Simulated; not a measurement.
# Residual resistivity of an alloy: Rh(111) with 4 layers of random Rh-Zn, 2x2, part 2 of 2

Aim: the residual resistivity of a random alloy, from Rh(111) with 4 layers of random Rh-Zn, 2x2 and longer regions.

unnamed code; plane-wave DFT, PBE, PAW files; ballistic transport by layer matching (Landauer), zero bias; PAW set soft_1.

So far. Step 3 (With 8 alloy layers): Over the solved energies the transmission per spin lies between 1.79 and 1.84, out of 7 channels of the lead on average (up to 7.2).

### 4. With 12 alloy layers

In 12 layers a share of 0.25 of the sites is given to Zn at random. A fresh draw is used; the growth of the resistance with length is what counts.

System of this step: Rh(111) with 12 layers of random Rh-Zn, 2x2. The cell holds 72 atoms: 60 Rh and 12 Zn. Cell: a = 5.378 Å, b = 5.378 Å, c = 39.523 Å, α = 90.0°, β = 90.0°, γ = 120.0°. It derives from Rh. Regions: lead, 24 atoms (24 Rh); scattering region, 48 atoms (36 Rh and 12 Zn). The structure is stacked along c, and the current runs across the ab planes.

File input.yaml:

```yaml
crystal:
  lattice:
    - [5.3783955991, 0.0, 0.0]
    - [-2.6891977995, 4.6578272204, 0.0]
    - [0.0, 0.0, 39.5229745576]
  atoms:
    - { symbol: Rh, position: [0.0, 0.0, 0.0277777778] }
    - { symbol: Rh, position: [0.0, 0.5, 0.0277777778] }
    - { symbol: Rh, position: [0.5, 0.0, 0.0277777778] }
    - { symbol: Rh, position: [0.5, 0.5, 0.0277777778] }
    - { symbol: Rh, position: [0.1666666667, 0.3333333333, 0.0833333333] }
    - { symbol: Rh, position: [0.1666666667, 0.8333333333, 0.0833333333] }
    - { symbol: Rh, position: [0.6666666667, 0.3333333333, 0.0833333333] }
    - { symbol: Rh, position: [0.6666666667, 0.8333333333, 0.0833333333] }
    - { symbol: Rh, position: [0.3333333333, 0.1666666667, 0.1388888889] }
    - { symbol: Rh, position: [0.3333333333, 0.6666666667, 0.1388888889] }
    - { symbol: Rh, position: [0.8333333333, 0.1666666667, 0.1388888889] }
    - { symbol: Rh, position: [0.8333333333, 0.6666666667, 0.1388888889] }
    - { symbol: Rh, position: [0.0, 0.0, 0.1944444444] }
    - { symbol: Rh, position: [0.0, 0.5, 0.1944444444] }
    - { symbol: Rh, position: [0.5, 0.0, 0.1944444444] }
    - { symbol: Rh, position: [0.5, 0.5, 0.1944444444] }
    - { symbol: Rh, position: [0.1666666667, 0.3333333333, 0.25] }
    - { symbol: Rh, position: [0.1666666667, 0.8333333333, 0.25] }
    - { symbol: Zn, position: [0.6666666667, 0.3333333333, 0.25] }
    - { symbol: Rh, position: [0.6666666667, 0.8333333333, 0.25] }
    - { symbol: Zn, position: [0.3333333333, 0.1666666667, 0.3055555556] }
    - { symbol: Zn, position: [0.3333333333, 0.6666666667, 0.3055555556] }
    - { symbol: Rh, position: [0.8333333333, 0.1666666667, 0.3055555556] }
    - { symbol: Rh, position: [0.8333333333, 0.6666666667, 0.3055555556] }
    - { symbol: Rh, position: [0.0, 0.0, 0.3611111111] }
    - { symbol: Zn, position: [0.0, 0.5, 0.3611111111] }
    - { symbol: Rh, position: [0.5, 0.0, 0.3611111111] }
    - { symbol: Rh, position: [0.5, 0.5, 0.3611111111] }
    - { symbol: Zn, position: [0.1666666667, 0.3333333333, 0.4166666667] }
    - { symbol: Rh, position: [0.1666666667, 0.8333333333, 0.4166666667] }
    - { symbol: Zn, position: [0.6666666667, 0.3333333333, 0.4166666667] }
    - { symbol: Rh, position: [0.6666666667, 0.8333333333, 0.4166666667] }
    - { symbol: Rh, position: [0.3333333333, 0.1666666667, 0.4722222222] }
    - { symbol: Rh, position: [0.3333333333, 0.6666666667, 0.4722222222] }
    - { symbol: Zn, position: [0.8333333333, 0.1666666667, 0.4722222222] }
    - { symbol: Rh, position: [0.8333333333, 0.6666666667, 0.4722222222] }
    - { symbol: Rh, position: [0.0, 0.0, 0.5277777778] }
    - { symbol: Rh, position: [0.0, 0.5, 0.5277777778] }
    - { symbol: Rh, position: [0.5, 0.0, 0.5277777778] }
    - { symbol: Rh, position: [0.5, 0.5, 0.5277777778] }
    - { symbol: Rh, position: [0.1666666667, 0.3333333333, 0.5833333333] }
    - { symbol: Rh, position: [0.1666666667, 0.8333333333, 0.5833333333] }
    - { symbol: Rh, position: [0.6666666667, 0.3333333333, 0.5833333333] }
    - { symbol: Rh, position: [0.6666666667, 0.8333333333, 0.5833333333] }
    - { symbol: Zn, position: [0.3333333333, 0.1666666667, 0.6388888889] }
    - { symbol: Rh, position: [0.3333333333, 0.6666666667, 0.6388888889] }
    - { symbol: Zn, position: [0.8333333333, 0.1666666667, 0.6388888889] }
    - { symbol: Rh, position: [0.8333333333, 0.6666666667, 0.6388888889] }
    - { symbol: Rh, position: [0.0, 0.0, 0.6944444444] }
    - { symbol: Zn, position: [0.0, 0.5, 0.6944444444] }
    - { symbol: Rh, position: [0.5, 0.0, 0.6944444444] }
    - { symbol: Zn, position: [0.5, 0.5, 0.6944444444] }
    - { symbol: Rh, position: [0.1666666667, 0.3333333333, 0.75] }
    - { symbol: Rh, position: [0.1666666667, 0.8333333333, 0.75] }
    - { symbol: Rh, position: [0.6666666667, 0.3333333333, 0.75] }
    - { symbol: Zn, position: [0.6666666667, 0.8333333333, 0.75] }
    - { symbol: Rh, position: [0.3333333333, 0.1666666667, 0.8055555556] }
    - { symbol: Rh, position: [0.3333333333, 0.6666666667, 0.8055555556] }
    - { symbol: Rh, position: [0.8333333333, 0.1666666667, 0.8055555556] }
    - { symbol: Rh, position: [0.8333333333, 0.6666666667, 0.8055555556] }
    - { symbol: Rh, position: [0.0, 0.0, 0.8611111111] }
    - { symbol: Rh, position: [0.0, 0.5, 0.8611111111] }
    - { symbol: Rh, position: [0.5, 0.0, 0.8611111111] }
    - { symbol: Rh, position: [0.5, 0.5, 0.8611111111] }
    - { symbol: Rh, position: [0.1666666667, 0.3333333333, 0.9166666667] }
    - { symbol: Rh, position: [0.1666666667, 0.8333333333, 0.9166666667] }
    - { symbol: Rh, position: [0.6666666667, 0.3333333333, 0.9166666667] }
    - { symbol: Rh, position: [0.6666666667, 0.8333333333, 0.9166666667] }
    - { symbol: Rh, position: [0.3333333333, 0.1666666667, 0.9722222222] }
    - { symbol: Rh, position: [0.3333333333, 0.6666666667, 0.9722222222] }
    - { symbol: Rh, position: [0.8333333333, 0.1666666667, 0.9722222222] }
    - { symbol: Rh, position: [0.8333333333, 0.6666666667, 0.9722222222] }
kpoints:
  mp_grid: { grid: [5, 5, 1] }
hamiltonian:
  xc: pbe
  pseudopotentials: { kind: paw, paw: { folder: soft_1 } }
scf:
  occupations: { method: fermi_dirac, width: 0.1 }
output:
  transmission:
    leads: [[0, 4]]
    kmesh: [10, 10]
    e_range: [-0.05, 0.05]
    de: 0.05
  write_potential: true
  write_density: true
  volumetric_format: npy
```

Launch:

```console
> dft run input.yaml --threads 4 --pin off --max-ram 15360MiB --backend cpu --events-out ev --progress --plain --runs-dir out
```

Numbers of over 12 decimals in the logs are rounded to 6 here.

Output:

```text
[...]
Crystal: 72 atoms, lattice volume = 990.115 Å³
Basis set: ecut = 420 eV, 19231 PW (Γ)
Bands: 699, of which v1, the nominal top of the filled ones, is band 582 counted from 1 (581 counted from 0)
Symmetry: 1 space group operations
[...]
k-points: 13 of 25 (time reversal used)
[...]
SCF iter   1: F=—  HF=-424056.083936 eV  |F-HF|=—  |Δ(HF+E_count)|=         —  Δρ=1.31e-1  dr2=5.49e2  ethr=3.10e-3  ⟨swp⟩=5.5  Hψ=31580  notcnv=0  defer=346
[...]
SCF iter  13: F=-424011.637047 eV  HF=-424011.637047 eV  |F-HF|=1.03e-7  |Δ(HF+E_count)|=   3.61e-9  Δρ=2.77e-6  dr2=6.99e-8  ethr=8.59e-12  ⟨swp⟩=10.6  Hψ=25102  notcnv=0
SCF 1 converged in 13 iterations: F = -424011.637047 eV  dr2 = 6.99e-8
[...]
transmission: 366 of 3640 steps passed
transmission: 728 of 3640 steps passed
[...]
transmission: 3640 of 3640 steps passed
SCF converged after 13 iterations
Free energy (F): -424011.637047 eV
[...]
Internal energy: -424008.802698 eV  (E = F + TS)
E sigma→0 (E₀):  -424010.219872 eV
Entropy (-TS):   -2.834349 eV (-39.366 meV/atom)
Fermi energy:    20.516266 eV
[...]
--- Band table (eV; the first three rows and the last of 13) ---
  k-point 0: bands = [... 578 lower, 21.0258, 21.0302, 21.0492, 21.0573, 21.0896, 21.0902, 21.0909, 21.0947, ... 113 higher]
  k-point 1: bands = [... 578 lower, 20.7082, 20.7238, 20.7307, 20.7574, 20.7599, 20.7809, 20.7956, 20.8055, ... 113 higher]
  k-point 2: bands = [... 578 lower, 20.1664, 20.1860, 20.2192, 20.2408, 20.2691, 20.3070, 20.3260, 20.3771, ... 113 higher]
  k-point 12: bands = [... 578 lower, 20.4184, 20.4502, 20.4733, 20.4943, 20.5240, 20.5394, 20.5486, 20.5691, ... 113 higher]
--- Transmission ---
  basis      : 211 plane waves across, 70 finite elements along
  points     : 52, standing for a mesh of 10 x 10
[...]
channels       : 7.200000e0 a spin
[...]
junction   : crystal 0 to crystal 0, 0.70 to 38.03 Å
    transmission   : 1.437306e0 a spin
[...]
```

Wall time 19 min (4 threads of Arm Neoverse V2, shared host); peak memory 9.3 GiB; 74 min of CPU time.

This step gave:

```yaml
free_energy: -424011.6370 eV
energy_at_zero_smearing: -424010.2199 eV
fermi_energy: 20.52 eV
transmission_per_spin_nearest_the_fermi_level: 1.437
step_of_the_lead_s_potential: 10.8 meV
```

Per spin. Transmission, zone mean against energy, zero at the Fermi level:

```csv
energy (eV),"transmission, zone mean"
-0.0500,1.37
0.0000,1.44
0.0500,1.45
```

Over the solved energies the transmission per spin lies between 1.37 and 1.45, out of 7 channels of the lead on average (up to 7.2).

### 5. The fit

This step: plane-wave DFT, PBE, PAW files; ballistic transport by layer matching (Landauer), zero bias; residual resistivity from the slope of the area resistance, atoms on the host's lattice; PAW set soft_1.

Numbers from this step:

```
resistivity           : 58.36 µΩ cm
intercept             : 0.2842 fΩ m²
scatter about the fit : 0.005383 fΩ m²
```

Resistance, by row:

```csv
run,length (Å),T,channels N,RA (fΩ m²)
n4,8.783,2.571,6.96,0.7929
n8,17.57,1.818,7,1.317
n12,26.35,1.418,7,1.818
```

Area resistance against length of the alloy:

```csv
length of the alloy (Å),area resistance (fΩ m²)
8.78,0.793
17.57,1.32
26.35,1.82
```

The area resistance goes from 0.79 to 1.8 fΩ m² between 8.8 and 26.3 Å, a slope of 58 µΩ cm.

By hand from the end points: (1.818 − 0.7929) fΩ m² / (26.35 − 8.78) Å = 58 µΩ cm, since 1 fΩ m² per Å is 1000 µΩ cm.

### 6. What came out

```json
{
 "resistivity from the slope": "58.4 µΩ cm",
 "area resistance over 8.78 Å": "0.793 fΩ m²",
 "area resistance over 17.6 Å": "1.32 fΩ m²",
 "area resistance over 26.3 Å": "1.82 fΩ m²"
}
```

**Reading.** The slope gives 58 µΩ cm. The points scatter by 0.0054 fΩ m² about the line, with one random draw a length in a 2x2 cell, so the slope is a rough value. Read with a model of isotropic scattering on a spherical Fermi surface and the lead's 2.2×10¹⁵ S/m², this slope means a mean free path near 6.0 Å; over these lengths the model's slope is within 3 % of its bulk resistivity, though a free path of a few ångströms strains the picture. The atoms sit on the host's lattice, so scattering by size misfit is left out. A lead's potential steps by up to 44 meV from period to period, which the log calls too much, so longer leads could move the result.

[Logs are printed without paths, hosts, clocks, repeated set-up lines and the standing remarks that a program may print on its own settings, such as how far it seeks lower states.]

[Hosts, paths, dates, database ids (printed as entryN), source tags and the programs' standing remarks are cut or masked in the printed files.]
